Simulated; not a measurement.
# Offsets and T(E) for ZrS2/SnS2, part 3 of 4

Wanted: offsets, T(E) and decay with thickness for ZrS2/SnS2. The lead is ZrS2 1T layers and the layer set into it SnS2 1T layers, on a common net of side 3.675 Å (+0.1 % and -0.1 % against typed lattice constants near PBE's). Layer spacings come from each crystal relaxed along the normal on that net, and the joins take the mean spacing. The first steps treat the bulk crystals alone.

PBE+D3(BJ) DFT, plane waves, PAW files (the session's first sound run).

So far, slowest decay in the lead, at its filling level (Å⁻¹): step 6 (T(E) of the stack, stack ZrS2 12 / SnS2 3, barrier …) 0.126.

## 7. T(E) of the stack, stack ZrS2 12 / SnS2 6, barrier thickness 11.58 Å

Level of this step: PBE DFT, plane waves, PAW files; ballistic transmission by layer matching, the first crystal as both leads.

System of this step: ZrS2 (12) / SnS2 (6). The cell holds 18 atoms: 12 S, 4 Zr and 2 Sn. Its edges and angles: a = 3.675 Å, b = 3.675 Å, c = 34.375 Å, α = 90.0°, β = 90.0°, γ = 120.0°. Regions: 0: ZrS2, 12 atoms (8 S and 4 Zr); 1: SnS2, 6 atoms (4 S and 2 Sn). The structure's axis is c.

A thicker layer on the same net, with the same lead.

File input.yaml:

```yaml
crystal:
  lattice:
    - [3.675, 0.0, 0.0]
    - [-1.8375, 3.1826433589, 0.0]
    - [0.0, 0.0, 34.3754558664]
  atoms:
    - { symbol: S, position: [0.3333333333, 0.6666666667, 0.0] }
    - { symbol: Zr, position: [0.0, 0.0, 0.0419259423] }
    - { symbol: S, position: [0.6666666667, 0.3333333333, 0.0838518846] }
    - { symbol: S, position: [0.3333333333, 0.6666666667, 0.1656613201] }
    - { symbol: Zr, position: [0.0, 0.0, 0.2075872624] }
    - { symbol: S, position: [0.6666666667, 0.3333333333, 0.2495132047] }
    - { symbol: S, position: [0.3333333333, 0.6666666667, 0.3313226402] }
    - { symbol: Zr, position: [0.0, 0.0, 0.3732485825] }
    - { symbol: S, position: [0.6666666667, 0.3333333333, 0.4151745248] }
    - { symbol: S, position: [0.3333333333, 0.6666666667, 0.4969839603] }
    - { symbol: Zr, position: [0.0, 0.0, 0.5389099026] }
    - { symbol: S, position: [0.6666666667, 0.3333333333, 0.5808358449] }
    - { symbol: S, position: [0.3333333333, 0.6666666667, 0.6631338826] }
    - { symbol: Sn, position: [0.0, 0.0, 0.7060792425] }
    - { symbol: S, position: [0.6666666667, 0.3333333333, 0.7490246025] }
    - { symbol: S, position: [0.3333333333, 0.6666666667, 0.8318112424] }
    - { symbol: Sn, position: [0.0, 0.0, 0.8747566024] }
    - { symbol: S, position: [0.6666666667, 0.3333333333, 0.9177019623] }
kpoints:
  mp_grid: { grid: [8, 8, 1] }
scf:
  occupations: { method: fermi_dirac, width: 0.02585 }
  max_iter: 120
hamiltonian:
  xc: pbe
output:
  eigenvalues: true
  dos: { projected: true, e_range: [-5, 7], de: 0.05 }
  transmission:
    leads: [[4, 7]]
    kpoints: [[0.0, 0.0], [0.0, 0.5]]
    e_range: [-1.86, 2.34]
    de: 0.05
  write_potential: true
  write_density: true
  volumetric_format: npy
  elf: true
checkpoint:
  write: b6.run
  compress: false
  write_wavefunctions: false
```

Launch:

```console
$ dft run input.yaml --threads 4 --pin off --max-ram 10240MiB --backend cpu --events-out ev --progress --plain --runs-dir out
```

Numbers of over 12 decimals in the logs are rounded to 6 here.

Output:

```text
[...]
Crystal: 18 atoms, lattice volume = 402.063 Å³
Basis set: ecut = 420 eV, 7843 PW (Γ)
Bands: 92, of which v1, the nominal top of the filled ones, is band 74 counted from 1 (73 counted from 0)
Symmetry: 12 space group operations
[...]
k-points: 10 of 64
[...]
SCF iter   1: F=—  HF=-39629.200581 eV  |F-HF|=—  |Δ(HF+E_count)|=         —  Δρ=1.40e-3  dr2=3.00e-2  ethr=1.77e-3  ⟨swp⟩=6.1  Hψ=3829  notcnv=0  defer=4
[...]
SCF iter   8: F=-39629.197087 eV  HF=-39629.197087 eV  |F-HF|=8.99e-9  |Δ(HF+E_count)|=   3.29e-8  Δρ=1.92e-6  dr2=3.93e-8  ethr=6.76e-11  ⟨swp⟩=9.8  Hψ=3420  notcnv=0
SCF 1 converged in 8 iterations: F = -39629.197087 eV  dr2 = 3.93e-8
[...]
transmission: 12 of 94 steps passed
transmission: 20 of 94 steps passed
[...]
transmission: 94 of 94 steps passed
SCF converged after 8 iterations
Free energy (F): -39629.197087 eV
[...]
Internal energy: -39629.197087 eV  (E = F + TS)
E sigma→0 (E₀):  -39629.197087 eV
Entropy (-TS):   -0.000000 eV (-0.000 meV/atom)
Fermi energy:    7.716958 eV
[...]
--- Band table (eV; the first three rows and the last of 10) ---
  k-point 0: bands = [... 70 lower, 7.0227, 7.0707, 7.0707, 7.3271, 8.7067, 8.7067, 8.7209, 8.7209, ... 14 higher]
  k-point 1: bands = [... 70 lower, 6.7845, 6.8657, 7.0166, 7.2833, 8.7658, 8.7882, 8.8147, 8.8353, ... 14 higher]
  k-point 2: bands = [... 70 lower, 6.5856, 6.7339, 6.8295, 6.9357, 8.5565, 8.5655, 8.5922, 8.6187, ... 14 higher]
  k-point 9: bands = [... 70 lower, 5.9234, 5.9875, 6.3894, 6.4906, 9.1123, 9.2436, 9.2720, 9.2890, ... 14 higher]
--- Transmission ---
  basis      : 109 plane waves across, 47 finite elements along
  points     : 2, as listed
[...]
channels       : 0.000000e0 a spin
[...]
slowest decay  : 0.1246 /Å at (0.0000, 0.0000)
  junction   : crystal 0 to crystal 0, 9.98 to 38.66 Å
    transmission   : 0.000000e0 a spin
[...]
```

Wall time 11 s (4 threads of Intel Xeon Platinum 8488C (Sapphire Rapids), shared host); peak memory 1.3 GiB; 42 s of CPU time.

This step gave:

| Quantity | Value |
| --- | --- |
| free energy | -39629.1971 eV |
| Fermi energy | 7.717 eV |
| potential step in the lower lead | 5.2 meV |

One spin. Table of transmission, mean over the listed wavevectors by energy, zero at the Fermi level:

| energy (eV) | transmission, mean over the listed wavevectors |
| --- | --- |
| -1.86 | 0.600 |
| -1.76 | 0.585 |
| -1.61 | 0.720 |
| -1.51 | 1.00 |
| -1.41 | 0.987 |
| -1.31 | 0.993 |
| -1.16 | 0.490 |
| -1.06 | 0.482 |
| -0.96 | 0.469 |
| -0.86 | 0.449 |
| -0.71 | 0.395 |
| -0.61 | 0.335 |
| -0.51 | 0.251 |
| -0.36 | 0.0774 |
| -0.26 | 0 |
| -0.16 | 0 |
| -0.06 | 0 |
| -0.01 | 0 |
| 0.09 | 0 |
| 0.19 | 0 |
| 0.29 | 0 |
| 0.39 | 0 |
| 0.54 | 0.00986 |
| 0.64 | 0 |
| 0.74 | 0 |
| 0.84 | 0 |
| 0.99 | 8.2e-12 |
| 1.09 | 0 |
| 1.19 | 0 |
| 1.34 | 0 |
| 1.44 | 0 |
| 1.54 | 0 |
| 1.64 | 0 |
| 1.79 | 0 |
| 1.89 | 0.165 |
| 1.99 | 0.263 |
| 2.09 | 0.363 |
| 2.14 | 0.473 |
| 2.24 | 0 |
| 2.34 | 0 |

Projected DOS an atom over height of the atomic layer and energy from the Fermi level. Layers: S Zr S S Zr S S Zr S S Zr S S Sn S S Sn S; projections on atoms miss part of the total, and the computed bands can run out at the top of the range; a column is the mean of 2 neighbouring layers, the last of those left over.

Values in states/eV, 22 rows by 9 columns, each cell a mean:
```
0.63 0.08 0.60 0.60 0.08 0.63 0.03 0.01 0.03
2.00 0.31 1.99 1.99 0.31 2.00 0.01 0.01 0.01
1.19 0.29 1.23 1.23 0.29 1.19 0.06 0.05 0.06
0.46 0.13 0.48 0.48 0.13 0.46 0.39 0.34 0.39
0.76 0.16 0.72 0.72 0.16 0.76 0.71 0.60 0.71
1.25 0.25 1.25 1.25 0.25 1.25 0.45 0.40 0.45
0.63 0.17 0.69 0.69 0.17 0.63 0.13 0.11 0.13
0.11 0.02 0.08 0.08 0.02 0.11 0.02 0.01 0.02
0.00 0.00 0.00 0.00 0.00 0.00 0.00 0.00 0.00
0.02 0.04 0.02 0.02 0.04 0.02 0.01 0.01 0.01
0.17 0.29 0.14 0.14 0.29 0.17 0.10 0.18 0.10
0.43 0.70 0.41 0.41 0.70 0.43 0.94 1.93 0.94
0.61 1.02 0.68 0.68 1.02 0.61 0.92 1.77 0.92
0.92 1.49 0.91 0.91 1.49 0.92 0.81 1.21 0.81
0.74 1.12 0.77 0.77 1.12 0.74 0.43 0.65 0.43
0.92 1.47 1.13 1.13 1.47 0.92 0.57 0.83 0.57
1.37 1.36 1.26 1.26 1.36 1.37 0.61 0.87 0.61
1.35 1.24 1.25 1.25 1.24 1.35 0.70 0.93 0.70
1.08 1.03 0.87 0.87 1.03 1.08 0.65 0.97 0.65
0.86 1.06 0.84 0.84 1.06 0.86 0.33 0.36 0.33
0.78 1.05 0.98 0.98 1.05 0.78 0.48 0.47 0.48
0.33 0.34 0.38 0.38 0.34 0.33 0.65 0.67 0.65
```
Columns: height of the atomic layer (Å) from 0.72 to 30.8 (not evenly spaced); rows upwards: energy from the Fermi level (eV) from -4.97 to 3.23.

ELF in the ca plane at fractional y = 0.000, with atoms of Zr and Sn within 0.2 Å of it. It is the smooth field of the valence electrons, not physical close to the nuclei.

Ten even steps from '0' (0.00) to '9' (0.79), each cell a mean:
```
00000069679400000000123100232100000012300023
00123237997223200001333222333210001233322233
00267632332467520035664333356641003566433335
10489973114899730158886322578873016888632357
11599985236999840279986312589984027998631258
11589985225899840169986322589983026998632258
00378852112688630147775323467762014777532346
00145324774245310013443333344421002344333334
00011149999311100001223101232100000122310123
00000069349500000000123000232000000012300023
```
Columns run along c (16.0 Å, from fractional 0.45 to 0.92 of the cell), rows up along a (3.7 Å). Atoms in or near the plane, at fractional coordinates: Zr at (0.54, 0.00), Sn at (0.71, 0.00), Sn at (0.87, 0.00).

Valence density in the ca plane at fractional y = 0.000, with atoms of Zr and Sn within 0.2 Å of it. It is the smooth field of the valence electrons, not physical close to the nuclei.

Values in e/Å³, 6 rows by 16 columns, each cell a mean:
```
0.6 3.3 0.8 0.1 0.0 0.1 1.5 3.0 0.3 0.0 0.0 0.1 2.5 2.1 0.1 0.0
0.3 0.6 0.3 0.1 0.0 0.2 0.4 0.6 0.2 0.1 0.1 0.2 0.5 0.4 0.2 0.1
0.3 0.2 0.3 0.2 0.1 0.3 0.3 0.2 0.3 0.1 0.1 0.3 0.2 0.2 0.3 0.1
0.3 0.2 0.3 0.2 0.1 0.3 0.3 0.2 0.3 0.1 0.1 0.3 0.2 0.2 0.3 0.1
0.3 1.3 0.4 0.1 0.0 0.1 0.6 1.2 0.2 0.1 0.0 0.2 1.0 0.8 0.2 0.0
0.8 3.7 1.0 0.0 0.0 0.1 1.9 3.3 0.3 0.0 0.0 0.1 2.8 2.5 0.1 0.0
```
Columns run along c (16.0 Å, from fractional 0.00 to 0.47 of the cell), rows up along a (3.7 Å). Atoms in or near the plane, at fractional coordinates: Zr at (0.04, 0.00), Zr at (0.21, 0.00), Zr at (0.37, 0.00).

Electrostatic potential energy in the ca plane at fractional y = 0.000, with atoms of Zr and Sn within 0.2 Å of it. With pseudopotentials it is smooth inside the atoms' cores, unlike the true potential.

Values in eV, 6 rows by 16 columns, each cell a mean:
```
 -6 -54 -10  11  13  10 -23 -48   2  12  13   6 -40 -33   8  13
  5  -7   4  11  13  10   1  -6   7  12  12   9  -3  -1   9  13
  7   8   8   9  12   8   8   8   7  11  12   7   8   8   8  12
  7   6   7  10  12   9   7   6   8  11  12   8   7   7   8  12
  3 -20   1  11  13  10  -5 -18   6  12  12   8 -13 -10   9  13
 -9 -62 -14  11  13   9 -29 -56   1  12  12   5 -48 -40   7  13
```
Columns run along c (16.0 Å, from fractional 0.00 to 0.47 of the cell; values clipped at the 3rd and 97th percentile), rows up along a (3.7 Å). Atoms in or near the plane, at fractional coordinates: Zr at (0.04, 0.00), Zr at (0.21, 0.00), Zr at (0.37, 0.00).

At the listed wavevectors the lead's channels close after -0.31 eV and open again at +0.44 eV (grid energies). At +0.64 eV, 0.2 eV over the upper of these grid energies, the mean transmission is 0, and at -0.51 eV it is 0.25. In the worse lead the potential repeats within 5.2 meV, which the program lets pass.

## 8. Aligning the bands

This step: Band offsets by the line-up of averaged potentials, PBE DFT, plane waves, PAW files.

The middles of both crystals in the thickest stack are taken as bulk-like. The averaged potential there ties each bulk run's band edges to one scale.

File align.yaml:

```yaml
offset:
  left: { bulk: { run: ZrS2.run }, window: [6.175, 13.773], period: 5.6947 }
  right: { bulk: { run: SnS2.run }, window: [24.237, 30.035], period: 5.7984 }
  interface: { run: b6.run, axis: 3 }
```

Launch:

```console
$ dft align-bands align.yaml -- --threads 4 --pin off
```

Output:

```text
valence offset -0.349 eV, conduction offset +0.134 eV (right less left)
  left: levels by pbe on the potential of pbe; from 6.17 to 13.77 Å its average varies by 0.0004 eV and climbs by -0.0000; the bulk's density to 0.00 %
  right: levels by pbe on the potential of pbe; from 24.24 to 30.04 Å its average varies by 0.0036 eV and climbs by +0.0004; the bulk's density to 0.00 %
  line-up +1.9874 eV
```

It took 0.07 s on 4 threads.

Numbers from this step:

* valence-band offset: -0.3493 eV
* conduction-band offset: 0.1336 eV
* line-up of the mean potentials: 1.987 eV
* climb of the potential across the left window: -4.17e-6 eV
* climb of the potential across the right window: 3.67e-4 eV

The valence offset is -0.35 eV. Inside the windows the averaged potential varies by 0.0036 eV at most, within the program's limit of 0.03 eV. By hand: the valence edge lies +3.692 eV from the mean potential in the first crystal and +1.355 eV in the second, and the means differ by +1.987 eV across the join, so the offset is (+1.355) − (+3.692) + (+1.987) = -0.349 eV.

## 9. The alignment as a diagram

This step: Band alignment, PBE DFT, plane waves, PAW files.

No new run: the edges on one scale.

Band alignment, in eV, zero at the valence edge of the left side:

|  | conduction bottom | valence top |
| --- | --- | --- |
| ZrS2 (PBE) | 0.72 | 0.00 |
| SnS2 (PBE) | 0.86 | -0.35 |

## 10. Relaxation

This step: PBE+D3(BJ) DFT, plane waves, PAW files.

The stack is relaxed at a fixed cell, since the spacings at the joins were only estimated. The total length stays as laid. The atoms in the middle of the lead are held.

Edit input.yaml of step 7 so:

```diff
@@ -27,3 +27,3 @@
 scf:
-  occupations: { method: fermi_dirac, width: 0.02585 }
+  occupations: { method: fixed }
   max_iter: 120
@@ -31,17 +31,8 @@
   xc: pbe
+  dispersion: d3bj
+relax:
+  f_tol: 0.03
+  max_steps: 40
+  constraints: [{ sites: [3, 4, 5, 6, 7, 8] }]
 output:
-  eigenvalues: true
-  dos: { projected: true, e_range: [-5, 7], de: 0.05 }
-  transmission:
-    leads: [[4, 7]]
-    kpoints: [[0.0, 0.0], [0.0, 0.5]]
-    e_range: [-1.86, 2.34]
-    de: 0.05
-  write_potential: true
-  write_density: true
-  volumetric_format: npy
-  elf: true
-checkpoint:
-  write: b6.run
-  compress: false
-  write_wavefunctions: false
+  forces: true
```

Launch:

```console
$ dft run input.yaml --threads 4 --pin off --max-ram 10240MiB --backend cpu --events-out ev --progress --plain --runs-dir out
```

Output:

```text
[...]
Crystal: 18 atoms, lattice volume = 402.063 Å³
Basis set: ecut = 420 eV, 7843 PW (Γ), exchange–correlation on 50×50×480 points (8 copies of the dense FFT grid, shifted against one another)
Bands: 92, of which v1, the nominal top of the filled ones, is band 74 counted from 1 (73 counted from 0)
Symmetry: 12 space group operations
[...]
k-points: 10 of 64
[...]
SCF iter   1: F=—  HF=-39635.444402 eV  |F-HF|=—  |Δ(HF+E_count)|=         —  Δρ=1.40e-3  dr2=3.01e-2  ethr=1.77e-3  ⟨swp⟩=5.0  Hψ=3128  notcnv=0  defer=128
[...]
SCF iter   6: F=-39635.441105 eV  HF=-39635.441105 eV  |F-HF|=1.86e-7  |Δ(HF+E_count)|=   1.17e-6  Δρ=1.32e-5  dr2=1.47e-6  ethr=1.07e-8  ⟨swp⟩=2.4  Hψ=2849  notcnv=0
SCF 1 converged in 6 iterations: F = -39635.441105 eV  dr2 = 1.47e-6
[...]
relax step   1: F+E_penalty+E_count = -39635.44110473 eV  Δ(F+E_penalty+E_count) = +0.000e0 eV  max|allowed force component| = 1.764e-2 eV/Å  Δτ_max = 0.0000 Å  (6 SCF iters, dr2 threshold 2.25e-5 eV, accepted)
[...]
SCF iter   4: F=-39635.441105 eV  HF=-39635.441105 eV  |F-HF|=3.99e-9  |Δ(HF+E_count)|=   5.96e-8  Δρ=8.24e-7  dr2=7.82e-9  ethr=6.76e-11  ⟨swp⟩=4.4  Hψ=2886  notcnv=0
SCF 2 converged in 4 iterations: F = -39635.441105 eV  dr2 = 7.82e-9
relax step   2: F+E_penalty+E_count = -39635.44110547 eV  Δ(F+E_penalty+E_count) = -7.382e-7 eV  max|allowed force component| = 1.773e-2 eV/Å  Δτ_max = 0.0000 Å  (4 SCF iters, accepted)
SCF converged after 4 iterations
Free energy (F): -39635.441105 eV
[...]
Internal energy: -39635.441105 eV  (E = F + TS)
E sigma→0 (E₀):  -39635.441105 eV
Fermi energy:    7.327099 eV
[...]
--- Forces (eV/Å), atoms counted from 1 ---
  atom   1  S      0.00000000     0.00000000    -0.01773121
  atom   2  Zr     0.00000000    -0.00000000     0.01296259
  atom   3  S     -0.00000000    -0.00000000    -0.00015016
  atom   4  S     -0.00000000     0.00000000    -0.00080702
  atom   5  Zr     0.00000000     0.00000000     0.00028515
  atom   6  S     -0.00000000    -0.00000000     0.00056461
  atom   7  S      0.00000000     0.00000000    -0.00056461
  atom   8  Zr    -0.00000000    -0.00000000    -0.00028515
  atom   9  S     -0.00000000    -0.00000000     0.00080702
  atom  10  S     -0.00000000     0.00000000     0.00015016
  atom  11  Zr    -0.00000000     0.00000000    -0.01296259
  atom  12  S      0.00000000    -0.00000000     0.01773121
  atom  13  S      0.00000000    -0.00000000     0.00557629
  atom  14  Sn    -0.00000000     0.00000000    -0.00730858
  atom  15  S      0.00000000     0.00000000     0.00135685
  atom  16  S      0.00000000    -0.00000000    -0.00135685
  atom  17  Sn     0.00000000    -0.00000000     0.00730858
  atom  18  S      0.00000000     0.00000000    -0.00557629
  max |Σ_I F_I| component: 1.85e-17 eV/Å
--- Relaxed structure (2 steps of the walk, 2 accepted, 0 SCFs on fresh bases) ---
  F+E_penalty+E_count = -39635.44110547 eV   max|allowed force component| = 1.773e-2 eV/Å
  atoms:
    - { symbol: S, position: [0.333333, 0.666667, 0.0] }
    - { symbol: Zr, position: [0.0, 0.0, 0.041926] }
    - { symbol: S, position: [0.666667, 0.333333, 0.083852] }
    - { symbol: S, position: [0.333333, 0.666667, 0.165661] }
    - { symbol: Zr, position: [0.0, 0.0, 0.207587] }
    - { symbol: S, position: [0.666667, 0.333333, 0.249513] }
    - { symbol: S, position: [0.333333, 0.666667, 0.331323] }
    - { symbol: Zr, position: [0.0, 0.0, 0.373249] }
    - { symbol: S, position: [0.666667, 0.333333, 0.415175] }
    - { symbol: S, position: [0.333333, 0.666667, 0.496984] }
    - { symbol: Zr, position: [0.0, 0.0, 0.538910] }
    - { symbol: S, position: [0.666667, 0.333333, 0.580836] }
    - { symbol: S, position: [0.333333, 0.666667, 0.663134] }
    - { symbol: Sn, position: [0.0, 0.0, 0.706079] }
    - { symbol: S, position: [0.666667, 0.333333, 0.749025] }
    - { symbol: S, position: [0.333333, 0.666667, 0.831811] }
    - { symbol: Sn, position: [0.0, 0.0, 0.874757] }
    - { symbol: S, position: [0.666667, 0.333333, 0.917702] }
```

Wall time 5.8 s (4 threads); peak memory 1.3 GiB; 22 s of CPU time.

No atom moved by 0.005 Å in the relaxation.

This step gave:

```yaml
free_energy: -39635.4411 eV
fermi_energy: 7.327 eV
```

The largest force component on a free atom ends at 0.018 eV/Å.

## 11. T(E) with relaxed joins, stack ZrS2 12 / SnS2 6, barrier thickness 11.58 Å

This step: PBE DFT, plane waves, PAW files; ballistic transmission by layer matching, the first crystal as both leads.

T(E) again on the relaxed positions.

Edit input.yaml of step 10 so:

```diff
@@ -27,3 +27,3 @@
 scf:
-  occupations: { method: fixed }
+  occupations: { method: fermi_dirac, width: 0.02585 }
   max_iter: 120
@@ -31,8 +31,16 @@
   xc: pbe
-  dispersion: d3bj
-relax:
-  f_tol: 0.03
-  max_steps: 40
-  constraints: [{ sites: [3, 4, 5, 6, 7, 8] }]
 output:
-  forces: true
+  eigenvalues: true
+  dos: null
+  transmission:
+    leads: [[4, 7]]
+    kpoints: [[0.0, 0.0], [0.0, 0.5]]
+    e_range: [-1.86, 2.34]
+    de: 0.05
+  write_potential: true
+  write_density: true
+  volumetric_format: npy
+checkpoint:
+  write: relaxed.run
+  compress: false
+  write_wavefunctions: false
```

Output:

```text
[...]
Crystal: 18 atoms, lattice volume = 402.063 Å³
Basis set: ecut = 420 eV, 7843 PW (Γ)
Bands: 92, of which v1, the nominal top of the filled ones, is band 74 counted from 1 (73 counted from 0)
Symmetry: 12 space group operations
[...]
k-points: 10 of 64
[...]
SCF iter   1: F=—  HF=-39629.200581 eV  |F-HF|=—  |Δ(HF+E_count)|=         —  Δρ=1.40e-3  dr2=3.00e-2  ethr=1.77e-3  ⟨swp⟩=6.1  Hψ=3829  notcnv=0  defer=4
[...]
SCF iter   8: F=-39629.197087 eV  HF=-39629.197087 eV  |F-HF|=8.99e-9  |Δ(HF+E_count)|=   3.29e-8  Δρ=1.92e-6  dr2=3.93e-8  ethr=6.76e-11  ⟨swp⟩=9.8  Hψ=3420  notcnv=0
SCF 1 converged in 8 iterations: F = -39629.197087 eV  dr2 = 3.93e-8
[...]
transmission: 12 of 94 steps passed
transmission: 20 of 94 steps passed
[...]
transmission: 94 of 94 steps passed
SCF converged after 8 iterations
Free energy (F): -39629.197087 eV
[...]
Internal energy: -39629.197087 eV  (E = F + TS)
E sigma→0 (E₀):  -39629.197087 eV
Entropy (-TS):   -0.000000 eV (-0.000 meV/atom)
Fermi energy:    7.716958 eV
[...]
--- Band table (eV; the first three rows and the last of 10) ---
  k-point 0: bands = [... 70 lower, 7.0227, 7.0707, 7.0707, 7.3271, 8.7067, 8.7067, 8.7209, 8.7209, ... 14 higher]
  k-point 1: bands = [... 70 lower, 6.7845, 6.8657, 7.0166, 7.2833, 8.7658, 8.7882, 8.8147, 8.8353, ... 14 higher]
  k-point 2: bands = [... 70 lower, 6.5856, 6.7339, 6.8295, 6.9357, 8.5565, 8.5655, 8.5922, 8.6187, ... 14 higher]
  k-point 9: bands = [... 70 lower, 5.9234, 5.9875, 6.3894, 6.4906, 9.1123, 9.2436, 9.2720, 9.2890, ... 14 higher]
--- Transmission ---
  basis      : 109 plane waves across, 47 finite elements along
  points     : 2, as listed
[...]
channels       : 0.000000e0 a spin
[...]
slowest decay  : 0.1246 /Å at (0.0000, 0.0000)
  junction   : crystal 0 to crystal 0, 9.98 to 38.66 Å
    transmission   : 0.000000e0 a spin
[...]
```

Wall time 9.8 s (4 threads); peak memory 1.2 GiB.

This step gave:

- free energy: -39629.1971 eV
- Fermi energy: 7.717 eV

One spin. Transmission, mean over the listed wavevectors against energy, zero at the Fermi level:

energy (eV), transmission, mean over the listed wavevectors and a bar:
```
    -1.86       0.60 ##################
    -1.71       0.55 #################
    -1.56       1.00 ##############################
    -1.51       1.00 ##############################
    -1.41       0.99 ##############################
    -1.26       0.95 ############################
    -1.16       0.49 ###############
    -1.01       0.48 ##############
    -0.86       0.45 #############
    -0.71       0.39 ############
    -0.56       0.30 #########
    -0.41       0.14 ####
    -0.26       0.00 
    -0.11       0.00 
    -0.01       0.00 
     0.04       0.00 
     0.19       0.00 
     0.29       0.00 
     0.44       0.01 
     0.59       0.00 
     0.74       0.00 
     0.89       0.00 
     1.04       0.00 
     1.19       0.00 
     1.34       0.00 
     1.49       0.00 
     1.64       0.00 
     1.74       0.00 
     1.89       0.17 #####
     2.04       0.30 #########
     2.14       0.47 ##############
     2.19       0.00 
     2.34       0.00
```

At the listed wavevectors the lead's channels close after -0.31 eV and open again at +0.44 eV (grid energies). At +0.64 eV, 0.2 eV over the upper of these grid energies, the mean transmission is 0, and at -0.51 eV it is 0.25. In the worse lead the potential repeats within 5.2 meV, which the program lets pass.

(Part 3 of 4 ends here.)

[Logs are printed without paths, hosts, clocks, repeated set-up lines and the standing remarks that a program may print on its own settings, such as how far it seeks lower states.]

[Hosts, paths, dates, database ids (printed as entryN), source tags and the programs' standing remarks are cut or masked in the printed files.]
